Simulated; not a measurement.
Entries from a set of simulations; values are calculated unless marked as measured.

**Generalised stacking fault on (111) (glide set) of a GaP-AlP solid solution (72 atoms): repeated cells from small to large**

The cell holds 72 atoms: 18 Al, 36 P and 18 Ga. Cell: a = 6.683 Å, b = 11.576 Å, c = 19.233 Å, α = 90.0°, β = 83.3°, γ = 90.0°. It derives from GaP and AlP. zinc-blende GaP (a = 5.4569 A), cell with z along [111], 1 x 3 x 2 periods; the third cell vector is tilted by 0.333 of 1/2[11-2] and lengthened by 0.2 A, so the cell holds one fault (glide set); displaced by a Gaussian of 0.01 A; 18 of 36 Ga sites given to Al at random (lattice constant by Vegard's rule between GaP and AlP). The structure's axis is c.

* method: Kohn-Sham DFT, PBEsol, PAW (set soft_2), plane waves (and 1 further level or step)
* program: unnamed code
* settings of one run: cutoff 420 eV, 5×3×2 k-mesh, Gaussian occupations, smearing width 0.025 eV, threads 4, outputs asked (dos, eigenvalues, forces, populations, stress), repeats 1×1×1, PAW set soft 2
* cost: 5 runs, 19 min in all on 4 threads of Arm Neoverse V1, shared host (the runs of this entry)
* notes: The program’s warnings: slots ram shed. In some support-function runs the search for missed states was left out or partial. The highest filled and lowest empty levels differ by 1.21 eV (on the run’s k-points); a semilocal functional tends to put such gaps too low. The geometry was built by rule, was displaced at random and isn’t relaxed at this level: its force components are 0.31 eV/Å r.m.s. The host structure and its lattice constant were typed by rule, without a check against the phase diagram.
* free energy per atom: -1437.4314 eV/atom
* density: 3.209 g/cm³
* pressure: -0.9168 GPa
* r.m.s. force component: 0.3097 eV/Å
* spacing of highest filled and lowest empty level: 1.209 eV
* wall time of the 5 DFT runs: 19 min

Repeating the cell at Γ samples more k-points: in plane waves the energy difference from the dense mesh goes from 32.5 meV/atom at 72 atoms to 40.0 at 144, and the force difference from 121 to 17 meV/Å. At equal size the support functions lie 0.84 meV/atom below plane waves, likely because their grid holds more waves than 420 eV; no run tests this.

[Hosts, paths, dates, database ids (printed as entryN), source tags and the programs' standing remarks are cut or masked in the printed files.]
